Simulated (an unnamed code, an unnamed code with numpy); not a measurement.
## AlGaN2 ([0001] superlattice of 4 + 4 bilayers, cell built by hand): Seebeck coefficient, 900 K against p-type doping, fitted and tested on a withheld row

The structure was built from a prototype and need not be the compound's stable phase.

System: AlGaN2 ([0001] superlattice of 4 + 4 bilayers, cell built by hand), 4 Ga, 4 Al and 8 N in the cell, space group P3m1. Cell as run: a = 3.145, b = 3.145, c = 20.342 Å, angles 90.0, 90.0, 120.0°, 16 atoms.

Method: DFT r2SCAN, scalar-relativistic, plane waves, PAW; PAW set soft_1 (unnamed code). Settings shared by all rows: cutoff 600 eV. Semilocal functionals usually give gaps that are too small, and light masses that are too light along with them. Spin–orbit coupling is left out, which can shift and split bands of the heavier elements. The cell was built by hand with ideal stacking and relaxed free-standing, without a substrate.

Boltzmann transport in rigid bands with a constant relaxation time, without phonon drag. Mean of the diagonal.

Computed values, one withheld:

| p-type doping (cm⁻³) | Seebeck coefficient, 900 K (μV/K) |
| --- | --- |
| 1.000e17 | 928.5 |
| 1.000e18 | 730.1 |
| 3.000e18 | 635.5 |
| 1.000e19 | 531.9 |
| 3.000e19 | 437.8 |
| 1.000e20 | ? |
| 3.000e20 | 247.6 |
| 1.000e21 | 161.7 |

Choose a law, fit it, and give the withheld Seebeck coefficient, 900 K (p-type doping = 1.000e20 cm⁻³).

**Law.** For a non-degenerate semiconductor the Seebeck coefficient moves by (k/e) ln 10 = 198 μV/K for each decade of carriers, a straight line in log10 n. Only rows with |S| over 200 μV/K (a picked bound, near the onset of degeneracy) and past any maximum of |S| are used. In symbols, S = c0 + c1 log10 n, with Seebeck coefficient, 900 K in μV/K.

**Fit.** Least squares on 6 rows: the means are 18.7385 for log10 n and 585.233 for the value; the sums about the means are Sxx = 7.27229 and Sxy = -1426.7. So c1 = Sxy/Sxx = -196.183 and c0 = 585.233 − c1 × 18.7385 = 4261.41.

| p-type doping (cm⁻³) | log10 n | computed | fit | computed − fit |
| --- | --- | --- | --- | --- |
| 1.000e17 | 17 | 928.5 | 926.30 | 2.20 |
| 1.000e18 | 18 | 730.1 | 730.12 | -0.02 |
| 3.000e18 | 18.477 | 635.5 | 636.54 | -1.04 |
| 1.000e19 | 19 | 531.9 | 533.93 | -2.03 |
| 3.000e19 | 19.477 | 437.8 | 440.35 | -2.55 |
| 3.000e20 | 20.477 | 247.6 | 244.17 | 3.43 |

The slope is -196 μV/K a decade, 99 % of the non-degenerate 198.

**Prediction.** At p-type doping = 1.000e20 cm⁻³, log10 n = 20, so the law predicts 337.75 μV/K. The computed value is 336.0 μV/K, 1.75 below the prediction (0.5 % of it). The row lies between fitted rows, so this is an interpolation. The miss is about equal to the rms residual of the fit, 2.17.

Measured cost of this study's runs, whether or not they are used above (unnamed code, r2SCAN, AlGaN2, 16 atoms, cutoff 600 eV), all on 4 threads of Intel Xeon at 2.50GHz (Skylake/Cascade Lake), shared host:

| run | k-mesh | dense mesh | runs | wall time |
| --- | --- | --- | --- | --- |
| SCF | 6×6×1 | – | 1 | 22 s |
| cell relaxation | 9×9×1 | – | 3 | 2.3 to 2.9 min each |
| SCF, dense-mesh levels and bands, from a saved state | 9×9×1 | 18×18×2 | 1 | 2.3 min |
| SCF and states at listed k-points, from a saved state | 9×9×1 | – | 1 | 2.4 min |

Each time is that of one step. Some steps read the files of earlier runs, which need not all be listed here.

[Hosts, paths, dates, database ids (printed as entryN), source tags and the programs' standing remarks are cut or masked in the printed files.]
